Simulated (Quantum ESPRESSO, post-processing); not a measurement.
# 1T-VSe2, 1 layer: parallel layout and speed, part 4 of 4

Aim: which layout of ranks, pools and threads brings 1T-VSe2, 1 layer to self-consistency fastest, and whether the result stays the same.

Quantum ESPRESSO 7.5; plane-wave DFT, PBE, SSSP efficiency pseudopotentials.

So far. Step 7 (Ground state: 1 rank, 1 pool, 4 threads a rank): Counted from each run's own zero (the Fermi level), the vacuum level differs from the first run's by +1 meV. Step 8 (SCF with pw.x: 2 ranks, 2 pools, 1 thread a rank): Counted from each run's own zero (the Fermi level), the vacuum level differs from the first run's by +0 meV.

## Step 9: Ground state: 1 rank, 1 pool, 1 thread a rank

Input file c7.in:

```
&control
  prefix = 'c7'
  outdir = './out'
  pseudo_dir = './pseudo'
  calculation = 'scf'
  tprnfor = .true.
/
&system
  ibrav = 0
  nat = 3
  ntyp = 2
  ecutwfc = 45
  ecutrho = 360
  occupations = 'smearing'
  smearing = 'fd'
  degauss = 0.004
  assume_isolated = 'esm'
  esm_bc = 'bc1'
  nspin = 2
  starting_magnetization(2) = 0.17
/
&electrons
  conv_thr = 1e-07
  mixing_beta = 0.4
  electron_maxstep = 120
  mixing_mode = 'local-TF'
/
ATOMIC_SPECIES
  Se  78.9710  Se_pbe_v1.uspp.F.UPF
  V   50.9415  v_pbe_v1.4.uspp.F.UPF
CELL_PARAMETERS angstrom
  3.33000000000000 0.00000000000000 0.00000000000000
  -1.66500000000000 2.88386459460218 0.00000000000000
  0.00000000000000 0.00000000000000 20.49176688798093
ATOMIC_POSITIONS crystal
  Se  0.666666666667 0.333333333333 -0.085199263369
  V   0.000000000000 0.000000000000 0.000000000000
  Se  0.333333333333 0.666666666667 0.085199263369
K_POINTS automatic
  12 12 1 0 0 0
```

The run is started by

```bash
$ OMP_NUM_THREADS=1 pw.x -nk 1 -in c7.in > c7.out
```

Output:

```text
[banner, memory and clock lines left out]
Program PWSCF v.7.5 starts
[...]
Message from routine setup:
[...]
number of electrons       =        25.00
     number of Kohn-Sham states=           17
     kinetic-energy cutoff     =      45.0000  Ry
     charge density cutoff     =     360.0000  Ry
[...]
number of k points=    19  Fermi-Dirac smearing, width (Ry)=  0.0040
[...]
Dense  grid:   152843 G-vectors     FFT dimensions: (  40,  40, 240)
[...]
negative rho (up, down):  5.796E-04 4.074E-04
     Starting wfcs are   18 randomized atomic wfcs
[...]
negative rho (up, down):  3.323E-04 4.569E-04
[...]
estimated scf accuracy    <       0.11560153 Ry
     total magnetization       =     1.11 Bohr mag/cell
     absolute magnetization    =     1.80 Bohr mag/cell
[...]
negative rho (up, down):  1.963E-04 7.926E-04
[...]
estimated scf accuracy    <       0.06538079 Ry
     total magnetization       =     1.00 Bohr mag/cell
     absolute magnetization    =     1.67 Bohr mag/cell
[...]
negative rho (up, down):  1.157E-04 1.563E-03
[...]
estimated scf accuracy    <       0.03257865 Ry
     total magnetization       =     0.91 Bohr mag/cell
     absolute magnetization    =     1.52 Bohr mag/cell
[...]
negative rho (up, down):  2.570E-04 6.022E-04
[...]
estimated scf accuracy    <       0.01154136 Ry
     total magnetization       =     0.80 Bohr mag/cell
     absolute magnetization    =     1.33 Bohr mag/cell
[...]
negative rho (up, down):  2.386E-04 6.210E-04
[...]
estimated scf accuracy    <       0.00523568 Ry
     total magnetization       =     0.82 Bohr mag/cell
     absolute magnetization    =     1.26 Bohr mag/cell
[...]
negative rho (up, down):  1.707E-04 9.163E-04
[...]
estimated scf accuracy    <       0.00307425 Ry
     total magnetization       =     0.84 Bohr mag/cell
     absolute magnetization    =     1.30 Bohr mag/cell
[...]
negative rho (up, down):  2.295E-04 6.268E-04
[...]
estimated scf accuracy    <       0.00972157 Ry
     total magnetization       =     0.80 Bohr mag/cell
     absolute magnetization    =     1.25 Bohr mag/cell
[...]
negative rho (up, down):  2.241E-04 6.308E-04
[...]
estimated scf accuracy    <       0.00589400 Ry
     total magnetization       =     0.77 Bohr mag/cell
     absolute magnetization    =     1.17 Bohr mag/cell
[...]
negative rho (up, down):  2.984E-04 6.867E-04
[...]
estimated scf accuracy    <       0.00668695 Ry
     total magnetization       =     0.78 Bohr mag/cell
     absolute magnetization    =     1.18 Bohr mag/cell
[...]
negative rho (up, down):  9.156E-04 1.269E-03
[...]
estimated scf accuracy    <       0.00055820 Ry
     total magnetization       =     0.74 Bohr mag/cell
     absolute magnetization    =     1.09 Bohr mag/cell
[...]
negative rho (up, down):  7.746E-04 1.135E-03
[...]
estimated scf accuracy    <       0.00963528 Ry
     total magnetization       =     0.73 Bohr mag/cell
     absolute magnetization    =     1.06 Bohr mag/cell
[...]
negative rho (up, down):  1.208E-03 1.585E-03
[...]
estimated scf accuracy    <       0.00015136 Ry
     total magnetization       =     0.76 Bohr mag/cell
     absolute magnetization    =     1.13 Bohr mag/cell
[...]
negative rho (up, down):  8.372E-04 1.191E-03
[...]
estimated scf accuracy    <       0.00005807 Ry
     total magnetization       =     0.75 Bohr mag/cell
     absolute magnetization    =     1.10 Bohr mag/cell
[...]
negative rho (up, down):  4.969E-04 8.242E-04
[...]
estimated scf accuracy    <       0.00001188 Ry
     total magnetization       =     0.74 Bohr mag/cell
     absolute magnetization    =     1.07 Bohr mag/cell
[...]
negative rho (up, down):  4.750E-04 8.031E-04
[...]
estimated scf accuracy    <       0.00002122 Ry
     total magnetization       =     0.74 Bohr mag/cell
     absolute magnetization    =     1.07 Bohr mag/cell
[...]
negative rho (up, down):  4.484E-04 7.748E-04
[...]
estimated scf accuracy    <       0.00000185 Ry
     total magnetization       =     0.74 Bohr mag/cell
     absolute magnetization    =     1.07 Bohr mag/cell
[...]
negative rho (up, down):  4.424E-04 7.664E-04
[...]
estimated scf accuracy    <       0.00000011 Ry
     total magnetization       =     0.74 Bohr mag/cell
     absolute magnetization    =     1.07 Bohr mag/cell
[...]
negative rho (up, down):  4.417E-04 7.654E-04
[...]
estimated scf accuracy    <       0.00000037 Ry
     total magnetization       =     0.74 Bohr mag/cell
     absolute magnetization    =     1.07 Bohr mag/cell
[...]
negative rho (up, down):  4.419E-04 7.658E-04
[...]
the Fermi energy is    -4.9158 ev
!    total energy              =    -232.41235282 Ry
     estimated scf accuracy    <       0.00000006 Ry
     smearing contrib. (-TS)   =      -0.00111985 Ry
     internal energy E=F+TS    =    -232.41123298 Ry
[...]
one-electron contribution =     579.84042100 Ry
     hartree contribution      =    -293.23869227 Ry
     xc contribution           =     -78.87231556 Ry
     ewald contribution        =    -440.14064615 Ry
     total magnetization       =     0.74 Bohr mag/cell
     absolute magnetization    =     1.07 Bohr mag/cell
     convergence has been achieved in  19 iterations
     negative rho (up, down):  4.419E-04 7.658E-04
[...]
Total force =     0.090507     Total SCF correction =     0.000723
[...]
```

It took 4.6 min on 1 MPI rank of Arm Neoverse V1, shared host; peak memory 0.69 GiB.

Numbers from this step:

```
free energy                                                    : -3162.1312 eV
Fermi energy                                                   : -4.916 eV
site moments                                                   : -0.0616, 0.7777, -0.0616 μB
vacuum line at the lower end of the cell, over the Fermi level : 4.916 eV
vacuum line at the upper end of the cell, over the Fermi level : 4.916 eV
```

The program's own clock; routines nest. Time by routine:

| routine | wall time (s) | calls |
| --- | --- | --- |
| PWSCF | 274.7 | 1 |
| electrons | 267.8 | 1 |
| c_bands | 181.1 | 20 |
| cegterg | 175.2 | 760 |
| h_psi | 144.3 | 4758 |
| fftw | 136.7 | 108822 |
| vloc_psi | 128.3 | 4758 |
| sum_band | 55.09 | 20 |
| newd | 20.4 | 20 |
| calbec | 10.17 | 5670 |
| add_vuspsi | 7.95 | 4758 |
| s_psi | 7.87 | 4758 |
| h_psi:calbec | 7.82 | 4758 |
| mix_rho | 6.12 | 20 |

Counted from each run's own zero (the Fermi level), the vacuum level differs from the first run's by +1 meV.

## Step 10: The series side by side

All levels:

| level | vacuum level over the Fermi level (eV) | its change from the first (meV) | energy from the first (meV an atom) | SCF iterations | wall time (s) | peak memory (GiB) | CPU time (s) |
| --- | --- | --- | --- | --- | --- | --- | --- |
| 4 ranks, 4 pools, 1 thread a rank | 4.915 | 0 | 0 | 20 | 89.48 | 1.05 | 357.2 |
| 4 ranks, 2 pools, 1 thread a rank | 4.913 | -1.7 | -9.75e-4 | 20 | 78 | 0.87 | 311.6 |
| 4 ranks, 1 pool, 1 thread a rank | 4.916 | 0.7 | 9.07e-5 | 21 | 81.4 | 0.8 | 325.2 |
| 2 ranks, 2 pools, 2 threads a rank | 4.915 | -0.6 | -0.003039 | 22 | 274.2 | 0.79 | 713.2 |
| 2 ranks, 1 pool, 2 threads a rank | 4.916 | 0.4 | -1.13e-4 | 19 | 105.5 | 0.71 | 315.8 |
| 1 rank, 1 pool, 4 threads a rank | 4.916 | 0.6 | -0.001156 | 19 | 696.3 | 0.69 | 1282 |
| 2 ranks, 2 pools, 1 thread a rank | 4.915 | 0.3 | -0.002404 | 23 | 157.7 | 0.79 | 315.3 |
| 1 rank, 1 pool, 1 thread a rank | 4.916 | 0.6 | -0.001088 | 19 | 275.2 | 0.69 | 275.1 |

## Step 11: A check by hand

Efficiency = (t₁ n₁)/(t₂ n₂) an iteration = (275.2/19 × 1) / (81.4/21 × 4) = 0.93.

## Step 12: Summary of results

- fastest: 4 ranks, 2 pools, 1 thread a rank: 78 s, 20 iterations
- slowest that converged: 1 rank, 1 pool, 4 threads a rank: 12 min, 19 iterations
- largest change of the vacuum level: 2 meV

In words: The fastest choice is 4 ranks, 2 pools, 1 thread a rank: 78 s, 20 iterations. From 1 to 4 cores the time an iteration falls from 14 to 3.9 s, a parallel efficiency of 93 % by this measure and of 85 % in wall time; iterations differ in number and cost. On all 4 cores the layouts span 3.9 s (4 ranks, 1 pool, 1 thread a rank) to 37 s an iteration (1 rank, 1 pool, 4 threads a rank), and 0.69 to 1.1 GiB. Some layouts with several threads a rank ran hardly faster than one core, or slower; the cause (binding, or neighbours on the host) was not examined. The vacuum level differs by up to 2 meV between layouts, the slack that the SCF threshold leaves. Iteration counts run from 19 to 23 with the layout alone. The times come from a shared host and are rough. Peak memory is sampled during the run and can miss the peak. The geometry is as built, not relaxed.

[Logs are printed without paths, hosts, clocks, repeated set-up lines and the standing remarks that a program may print on its own settings, such as how far it seeks lower states.]

[Hosts, paths, dates, database ids (printed as entryN), source tags and the programs' standing remarks are cut or masked in the printed files.]

[Maps of the electrostatic potential energy from the unnamed code leave out the sawtooth potential of an applied field or a dipole correction, so their vacuum need not be flat; planar profiles and work functions include it.]
